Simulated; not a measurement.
# Calculated records

```xyz
7
Lattice="3.310 0.000 0.000 0.000 3.310 0.000 0.000 0.000 27.930" Properties=species:S:1:pos:R:3 subject="Work function of Ta(100): what the settings cost and change" method="plane-wave DFT, PBE, built-in PAW (and 8 further levels or steps)" program="unnamed code" settings_of_one_run="metal Ta, face 100, setting PBE, built-in PAW (420 eV)" cost="11 runs, 45 min in all on 2 threads of Arm Neoverse N1, shared host (the runs of this entry)" notes="The program’s warnings: xc potential rough in thin density. The ladder’s slabs use the tabulated experimental lattice constant (two decimals; a low-temperature value for the alkali metals)." work_function_pbe_dft_paw_420_ev="3.999 eV" work_function_lda_dft_paw_420_ev="4.229 eV" work_function_r2scan_dft_paw_500_ev="4.031 eV" work_function_pbe_all_layers_relaxed="3.818 eV" work_function_pbe_with_spin_orbit_coupling_420_ev="4.003 eV"
Ta    0.000    0.000    9.000
Ta    1.655    1.655   10.655
Ta    0.000    0.000   12.310
Ta    1.655    1.655   13.965
Ta    0.000    0.000   15.620
Ta    1.655    1.655   17.275
Ta    0.000    0.000   18.930
```

[Logs are printed without paths, hosts, clocks, repeated set-up lines and the standing remarks that a program may print on its own settings, such as how far it seeks lower states.]

[Hosts, paths, dates, database ids (printed as entryN), source tags and the programs' standing remarks are cut or masked in the printed files.]

[Maps of the electrostatic potential energy from the program leave out the sawtooth potential of an applied field or a dipole correction, so their vacuum need not be flat; planar profiles and work functions include it.]
